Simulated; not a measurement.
# Al(100) / 1 × (1 Ir(100), 1 Al(100)) / Al(100): do interface resistances add?

Wanted: transmission through repeats of Al(100) / 1 × (1 Ir(100), 1 Al(100)) / Al(100).

Method: plane-wave DFT, PBE, PAW files; ballistic transport by layer matching (Landauer), zero bias.

### Step 1. Starting point

The cell holds 9 atoms: 8 Al and 1 Ir. Cell: a = 2.862 Å, b = 2.862 Å, c = 18.033 Å, α = 85.4°, β = 85.4°, γ = 90.0°. It derives from Al and Ir. Regions: lead, 8 atoms (8 Al); films, 1 atom (1 Ir). The structure is stacked along c, and the current runs across the ab planes.

### Step 2. With 1 film

The film is laid into the lead at the lead's in-plane lattice, and the cell closes on the lead's own image. The mesh across the current, 26×26, is finer than the density's, because channels open and close sharply across the zone. Energies from -1 to 1 eV in steps of 0.036 eV cover the slope of the Fermi function at 300 K, so the program can form a conductance.

input.yaml reads:

```yaml
crystal:
  lattice:
    - [2.862347037, 0.0, 0.0]
    - [0.0, 2.862347037, 0.0]
    - [1.4311735185, 1.4311735185, 17.9188528719]
  atoms:
    - { symbol: Al, position: [0.9717617945, 0.9717617945, 0.056476411] }
    - { symbol: Al, position: [0.4152853835, 0.4152853835, 0.1694292331] }
    - { symbol: Al, position: [0.8588089724, 0.8588089724, 0.2823820552] }
    - { symbol: Al, position: [0.3023325614, 0.3023325614, 0.3953348772] }
    - { symbol: Ir, position: [0.75, 0.75, 0.5] }
    - { symbol: Al, position: [0.1976674386, 0.1976674386, 0.6046651228] }
    - { symbol: Al, position: [0.6411910276, 0.6411910276, 0.7176179448] }
    - { symbol: Al, position: [0.0847146165, 0.0847146165, 0.8305707669] }
    - { symbol: Al, position: [0.5282382055, 0.5282382055, 0.943523589] }
kpoints:
  mp_grid: { grid: [13, 13, 3] }
hamiltonian:
  xc: pbe
scf:
  occupations: { method: fermi_dirac, width: 0.1 }
output:
  transmission: { leads: [[0, 1]], kmesh: [26, 26], e_range: [-1.0, 1.0], de: 0.036 }
  write_potential: true
  write_density: true
  volumetric_format: npy
  elf: true
```

On the command line:

```console
$ dft run input.yaml --threads 4 --pin off --max-ram 8192MiB --backend cpu --events-out ev --progress --plain --runs-dir out
```

Numbers of over 12 decimals in the logs are rounded to 6 here.

Output:

```text
Warning: crystal.symmetry: narrowed to the stabiliser of the k-point mesh — unitary ops 16 → 4; excluded 12 operations that carry a point of the 13×13×3 mesh (shift [0, 0, 0]) off the mesh (the run samples exactly the mesh kpoints.mp_grid names, as under crystal.symmetry.detect: false, and its converged state has the mesh's symmetry, not the crystal's; ε∞, the Born charges and the force constants of a linear response (`dielectric:` by the response, `phonons.method: dfpt`) are averaged over those of the crystal's operations that the state keeps within a tolerance, where `mesh_tensors`, `unaveraged_element` or `gamma_mean_max_change_ev_ang2` stands beside them; [rest of the remark cut]
Engine: dft, aarch64-unknown-linux-gnu
Pseudopotentials: kind: paw
Pseudopotential: Al, paw, valence charge 3, recommended cutoff 420 eV (normal), Al.paw
Pseudopotential: Ir, paw, valence charge 17, recommended cutoff 420 eV (normal), Ir.paw
Functional definition: PBE
  parameter kappa = 0.804
  parameter beta = 0.066725
  exchange = pbe_x(kappa = kappa, mu = beta*pi^2/3)
  correlation = pbe_c(beta = beta)
Crystal: 9 atoms, lattice volume = 146.810 Å³
Basis set: ecut = 420 eV, 2863 PW (Γ)
Bands: 30, of which v1, the nominal top of the filled ones, is band 21 counted from 1 (20 counted from 0)
Symmetry: 4 space group operations
k-points: 140 of 507
Non-local potential: Al, projectors of the file, l = 0: 2, l = 1: 2, l = 2: 1
Non-local potential: Ir, projectors of the file, l = 0: 3, l = 1: 2, l = 2: 2, l = 3: 1
PAW form: soft (Blöchl's): semilocal exchange-correlation on the pseudo side does not see the compensation charge
PAW one-centre angular grid: Al, 110 points (default); XC on 64 Gauss nodes
PAW one-centre angular grid: Ir, 590 points (default); XC on 64 Gauss nodes
Initial density: superposition of atomic densities (neutral atoms: chi_scale 0, normalization atom), corrected by the library's trained network
Initial wavefunctions: pseudopotential atomic-orbital guess
Functional: x = pbe(κ = 0.804, μ = 0.219515), c = pbe(β = 0.066725)
SCF iter   1: F=—  HF=-16236.708804 eV  |F-HF|=—  |Δ(HF+E_count)|=         —  Δρ=2.00e-3  dr2=3.47e-2  ethr=1.77e-3  ⟨swp⟩=6.8  Hψ=20715  notcnv=0  defer=15
preconditioner: auto → Kerker (q_TF=auto, 2.206 Å⁻¹)  [metal: Δε(μ)=0.001 eV  Ē_g=6.785 eV  σ=0.100 eV  W_gap=0.00  n_scr=20 (ndim 8)  ℏωp=17.6 eV  f_vac=0.000  D(μ)=3.88/eV (n_scr^D=12)]
SCF iter   2: F=—  HF=-16236.707752 eV  |F-HF|=—  |Δ(HF+E_count)|=   1.05e-3  Δρ=1.06e-3  dr2=1.47e-2  ethr=8.46e-5  ⟨swp⟩=1.0  Hψ=5323  notcnv=0  defer=13
SCF iter   3: F=—  HF=-16236.706856 eV  |F-HF|=—  |Δ(HF+E_count)|=   8.97e-4  Δρ=1.24e-4  dr2=2.89e-5  ethr=3.59e-5  ⟨swp⟩=1.1  Hψ=4150  notcnv=0  defer=13
SCF iter   4: F=—  HF=-16236.706857 eV  |F-HF|=—  |Δ(HF+E_count)|=   1.58e-6  Δρ=4.73e-5  dr2=3.44e-6  ethr=7.06e-8  ⟨swp⟩=2.2  Hψ=6151  notcnv=0  defer=13
SCF iter   5: F=—  HF=-16236.706857 eV  |F-HF|=—  |Δ(HF+E_count)|=   3.07e-7  Δρ=8.68e-6  dr2=2.10e-7  ethr=8.39e-9  ⟨swp⟩=1.4  Hψ=4798  notcnv=0  defer=13
SCF iter   6: F=-16236.706857 eV  HF=-16236.706857 eV  |F-HF|=9.70e-9  |Δ(HF+E_count)|=   4.13e-8  Δρ=1.39e-6  dr2=1.14e-8  ethr=2.44e-10  ⟨swp⟩=5.4  Hψ=11048  notcnv=0
SCF 1 converged in 6 iterations: F = -16236.706857 eV  dr2 = 1.14e-8
  greatest PAW one-centre occupation: 1.000 electrons in one spin orbital (limit 2), on the Ir atom at site 4 (counted from 0), in its partial waves of l = 0
transmission: 443 of 4392 steps passed
transmission: 883 of 4392 steps passed
[...]
transmission: 4392 of 4392 steps passed
SCF converged after 6 iterations
Free energy (F): -16236.706857 eV
Harris-Foulkes:  -16236.706857 eV  (|F-HF|=9.70e-9)
Internal energy: -16236.579739 eV  (E = F + TS)
E sigma→0 (E₀):  -16236.643298 eV
Entropy (-TS):   -0.127118 eV (-14.124 meV/atom)
Fermi energy:    9.460124 eV
--- Per-component energies (eV) ---
  E_band       = -219.200771
  E_kinetic    = 804.789002
  E_local      = -7105.309407  (includes V_loc(G=0)·N_el)
  E_nonlocal   = 154.135928
  E_hartree    = 3359.770551
  E_xc         = -585.363474
  E_vxc        = -531.154190  (∫ρ·V_xc dr)
  E_paw        = -12961.975523  (= ΣΔE_a)
  E_vpaw       = -261.211421  (= ΣTr[D̂ρ^β])
  E_aug_tail   = 0.000048  (compensation charges beyond the density's cutoff)
  E_ewald      = 97.373137
  E_smearing   = -0.127118  (= −TS)
  E_closure    = 0.000000  (closes the sum)
  Σ components = -16236.706857   (vs F -16236.706857, Δ=0.00e0)
--- Band table (eV; the first three rows and the last of 140) ---
  k-point 0: bands = [... 17 lower, 9.7454, 9.9011, 11.3730, 14.6198, 14.8150, 15.1794, 15.1794, 15.2187, ... 5 higher]
  k-point 1: bands = [... 17 lower, 9.4725, 9.7454, 11.9687, 13.8753, 14.8303, 15.1549, 15.1567, 15.1568, ... 5 higher]
  k-point 2: bands = [... 17 lower, 9.6094, 10.0628, 11.4602, 12.9995, 13.3234, 13.9561, 14.6395, 14.7426, ... 5 higher]
  k-point 139: bands = [... 17 lower, 8.6353, 8.8736, 8.9101, 9.1342, 9.2970, 9.3998, 9.6579, 9.8044, ... 5 higher]
--- Transmission ---
  basis      : 69 plane waves across, 24 finite elements along
  points     : 183, standing for a mesh of 26 x 26
  filling    : by the input's occupations and mesh, since the crystals that have channels conduct as metals do. If one of these is a semiconductor, that mesh has misplaced its level
  energies   : 56 from -1.000000 to 0.980000 eV about the Fermi level, 0.036000 eV apart; the leads are filled to 0.000000 eV, and channels, transmission and decay are at 0.008000 eV
  crystal 0  : Al1, at the sites [0, 1], period 2.0240 Å, over 16.19 Å; its Hamiltonian steps by up to 12.0 meV
    offset         : up to 0.0000 Å between an atom of the period and one for which it stands
    filled         : 28.0 meV under the level at which it is neutral
    channels       : 1.628698e0 a spin
    conductance    : 1.5268e15 S/m² at 300 K; may be off by some 0.0 % by where its bands' edges are placed, 5.4 % from the k-mesh, 0.3 % from the distance to neutral
    slowest decay  : 0.0272 /Å at (0.5000, 0.4615)
  junction   : crystal 0 to crystal 0, 0.70 to 16.59 Å
    transmission   : 7.608695e-1 a spin
    conductance    : 7.2367e14 S/m² at 300 K (6.8939e14 on every other point, 7.2330e14 on every other energy)
    error estimate : 0.1 % from the energy spacing and 0.0 % from band edges of the leads and from resonances (wavevectors taken as independent; lower de), 7.3 % from the k-mesh, 3.1 % from the steps of its leads' Hamiltonians or their offsets (lay more layers), 0.6 % from the distance to neutral
    resistance     : 7.2690e-4 Ω µm² beyond half of each lead's own
```

Wall time 4.6 min (4 threads of Arm Neoverse N1, shared host); peak memory 0.72 GiB.

Numbers from this step:

- free energy: -16236.7069 eV
- energy at zero smearing: -16236.6433 eV
- Fermi energy: 9.460 eV
- cell area: 8.193 Å²
- step of the lead's potential: 12 meV
- ballistic conductance of the lead: 1.53e15 S/m²
- estimated errors of the lead's conductance: 0, 5.4, 0.3 % (band edges, k-mesh, distance from neutral)
- lead conductance per cell: 1.614 G₀
- conductance of the junction: 7.24e14 S/m²
- junction conductance per cell: 0.7652 G₀
- estimated errors of the junction's conductance: 0.1, 0, 7.3, 3.1, 0.6 % (energy step, band edges, k-mesh, leads' steps, distance from neutral)
- area resistance that the stack adds (contact term taken off, spin by spin): 0.7269 fΩ m²

Per spin. Transmission, zone mean against energy, zero at the Fermi level:

energy (eV), transmission, zone mean and a bar from the least value:
```
   -1.000      0.858 #########################
   -0.964      0.853 ########################
   -0.928      0.868 ###########################
   -0.892      0.859 #########################
   -0.856      0.860 #########################
   -0.784      0.849 #######################
   -0.748      0.875 ############################
   -0.676      0.887 ##############################
   -0.640      0.882 #############################
   -0.568      0.874 ############################
   -0.532      0.859 #########################
   -0.460      0.835 #####################
   -0.424      0.832 ####################
   -0.352      0.808 ################
   -0.316      0.802 ###############
   -0.244      0.798 ##############
   -0.208      0.809 ################
   -0.136      0.770 #########
   -0.100      0.776 ##########
   -0.028      0.773 ##########
    0.008      0.761 #######
    0.080      0.744 ####
    0.116      0.749 #####
    0.188      0.763 ########
    0.224      0.770 #########
    0.296      0.778 ##########
    0.332      0.776 ##########
    0.404      0.771 #########
    0.440      0.770 #########
    0.512      0.766 ########
    0.548      0.758 #######
    0.620      0.748 #####
    0.656      0.733 ##
    0.728      0.720 
    0.764      0.724 #
    0.836      0.738 ###
    0.872      0.740 ####
    0.944      0.756 ######
    0.980      0.755 ######
```

Per spin. Open channels, zone mean, lead against energy, zero at the Fermi level:

| energy (eV) | open channels, zone mean, lead |
| --- | --- |
| -1.000 | 1.54 |
| -0.892 | 1.58 |
| -0.820 | 1.58 |
| -0.712 | 1.58 |
| -0.640 | 1.58 |
| -0.532 | 1.54 |
| -0.424 | 1.53 |
| -0.352 | 1.54 |
| -0.244 | 1.54 |
| -0.136 | 1.55 |
| -0.064 | 1.59 |
| 0.008 | 1.63 |
| 0.044 | 1.63 |
| 0.116 | 1.60 |
| 0.224 | 1.67 |
| 0.332 | 1.74 |
| 0.404 | 1.75 |
| 0.512 | 1.77 |
| 0.620 | 1.77 |
| 0.692 | 1.76 |
| 0.800 | 1.80 |
| 0.872 | 1.80 |
| 0.980 | 1.84 |

Transmission over k1 and k2. At 0.0080 eV from the Fermi level.

Ten even steps from '_' (0.00) to '@' (2.36):
```
__@@##__****######**++++======++++**######****__##@@
####%%**__******++====----------====++******__**%%##
##__**++==------::__....::--::....__::------==++**__
****__==--::::________::======::________::::--==__**
******--::::________::--......--::________::::--****
####**--::________==..............==________::--**##
####**--________..::::::......::::::..________--**##
####++::______..----::::......::::----..______::++##
****==______==::--::::..........::::--::==______==**
**++==..__::..::::::::..........::::::::..::__..==++
++++--..::--..::::........__........::::..--::..--++
++==--::==..............______..............==::--==
====----==............__________............==----==
++==--::==..............______..............==::--==
++++--..::--..::::........__........::::..--::..--++
**++==..__::..::::::::..........::::::::..::__..==++
****==______==::--::::..........::::--::==______==**
####++::______..----::::......::::----..______::++##
####**--________..::::::......::::::..________--**##
####**--::________==..............==________::--**##
******--::::________::--......--::________::::--****
****__==--::::________::======::________::::--==__**
##__**++==------::__....::--::....__::------==++**__
####%%**__******++====----------====++******__**%%##
__@@##__****######**++++======++++**######****__##@@
@@__####****######****++++==++++****######****####__
```
Columns: k1 (b1) from -0.5 to 0.462; rows upwards: k2 (b2) from -0.5 to 0.462.

Open channels over k1 and k2. At 0.0080 eV from the Fermi level.

Ten even steps from '_' (0.00) to '@' (4.00):
```
__@@@@::++++++++++++++++++++++++++++++++++++++::@@@@
@@@@####::++++++++++++++++++++++++++++++++++::####@@
++::######++++++++::::::::::::::::::++++++++######::
++++::######++::::::::::::::::::::::::::++######::++
++++++++####::::::::::::::::::::::::::::::####++++++
++++++++++::::::::::++++++++++++++::::::::::++++++++
++++++++::::::::++++++++++++++++++++++::::::::++++++
++++++++::::::++::::::::::::::::::::::++::::::++++++
++++++::::::::++::::::::::::::::::::::++::::::::++++
++++++::::::++++::::::::::::::::::::::++++::::::++++
++++++::::::++++::::::::::::::::::::::++++::::::++++
++++++::::::++++::::::::::::::::::::::++++::::::++++
++++++::::::++++::::::::::::::::::::::++++::::::++++
++++++::::::++++::::::::::::::::::::::++++::::::++++
++++++::::::++++::::::::::::::::::::::++++::::::++++
++++++::::::++++::::::::::::::::::::::++++::::::++++
++++++::::::::++::::::::::::::::::::::++::::::::++++
++++++++::::::++::::::::::::::::::::::++::::::++++++
++++++++::::::::++++++++++++++++++++++::::::::++++++
++++++++++::::::::::++++++++++++++::::::::::++++++++
++++++++####::::::::::::::::::::::::::::::####++++++
++++::######++::::::::::::::::::::::::::++######::++
++::######++++++++::::::::::::::::::++++++++######::
@@@@####::++++++++++++++++++++++++++++++++++::####@@
__@@@@::++++++++++++++++++++++++++++++++++++++::@@@@
@@__@@++++++++++++++++++++++++++++++++++++++++++@@__
```
Columns: k1 (b1) from -0.5 to 0.462; rows upwards: k2 (b2) from -0.5 to 0.462.

ELF in the ca plane at fractional y = 0.085, with atoms of Al within 0.2 Å of it. It is the smooth field of the valence electrons, not physical close to the nuclei.

Ten even steps from '0' (0.04) to '9' (0.64), each cell a mean:
```
82006854579636986676444468669986579611785446
97348865689636986665444357778998889988997667
99889987799868997676444457778999999999998888
98889998999878997677544468779998889999999999
99889998998767896357543466338986679988998889
99789998999767896236533463006964468513887668
95249977799878997457533462004863357110475447
71017865689758997677543476117964367111374336
```
Columns run along c (18.0 Å), rows up along a (2.9 Å). Atoms in or near the plane, at fractional coordinates: Al at (0.83, 0.08).

Valence density in the ca plane at fractional y = 0.085, with atoms of Al within 0.2 Å of it. It is the smooth field of the valence electrons, not physical close to the nuclei.

Values in e/Å³, 5 rows by 16 columns, each cell a mean:
```
0.16 0.16 0.15 0.18 0.17 0.19 0.19 0.50 0.50 0.21 0.20 0.17 0.19 0.16 0.18 0.15
0.20 0.20 0.18 0.19 0.19 0.20 0.20 0.51 0.55 0.21 0.19 0.20 0.19 0.21 0.19 0.19
0.19 0.19 0.21 0.20 0.18 0.20 0.19 0.30 0.31 0.20 0.20 0.18 0.19 0.21 0.19 0.20
0.20 0.20 0.20 0.20 0.17 0.20 0.16 0.21 0.20 0.13 0.17 0.14 0.18 0.15 0.18 0.17
0.15 0.16 0.16 0.19 0.20 0.20 0.20 0.29 0.27 0.15 0.18 0.13 0.16 0.09 0.16 0.14
```
Columns run along c (18.0 Å), rows up along a (2.9 Å). Atoms in or near the plane, at fractional coordinates: Al at (0.83, 0.08).

Electrostatic potential energy in the ca plane at fractional y = 0.085, with atoms of Al within 0.2 Å of it. With pseudopotentials it is smooth inside the atoms' cores, unlike the true potential.

Values in eV, 5 rows by 16 columns, each cell a mean:
```
-3 -3 10  7 -7  5  9  4  4  4  6 10  5 -6  7 10
 4  3  8  7 -2  6  8  4  3  9 10  8 10  7  9  9
 9  9  3  6  8  6 -4  7  8 -1  5  9  9  5  9  8
 2  4  5  7  9  6 -8  8  9 -5 -1 11  3 -6  7 10
-4 -3  9  8 -1  6  0  8  9 -5  0 11  1  0  5 10
```
Columns run along c (18.0 Å; values clipped at the 3rd and 97th percentile), rows up along a (2.9 Å). Atoms in or near the plane, at fractional coordinates: Al at (0.83, 0.08).

The lead's potential steps by 12 meV from period to period, small in itself. The program estimates the junction's conductance to 7.3 % from the k-mesh, 0.6 % from the leads' distance from neutral and 3.1 % from their steps.

By hand: 1/G − 1/G_lead = 1/0.7237 − 1/1.527 = 0.727 fΩ m² with G in 10¹⁵ S/m².

(Continued in part 2 of 2.)

[Logs are printed without paths, hosts, clocks, repeated set-up lines and the standing remarks that a program may print on its own settings, such as how far it seeks lower states.]

[Hosts, paths, dates, database ids (printed as entryN), source tags and the programs' standing remarks are cut or masked in the printed files.]
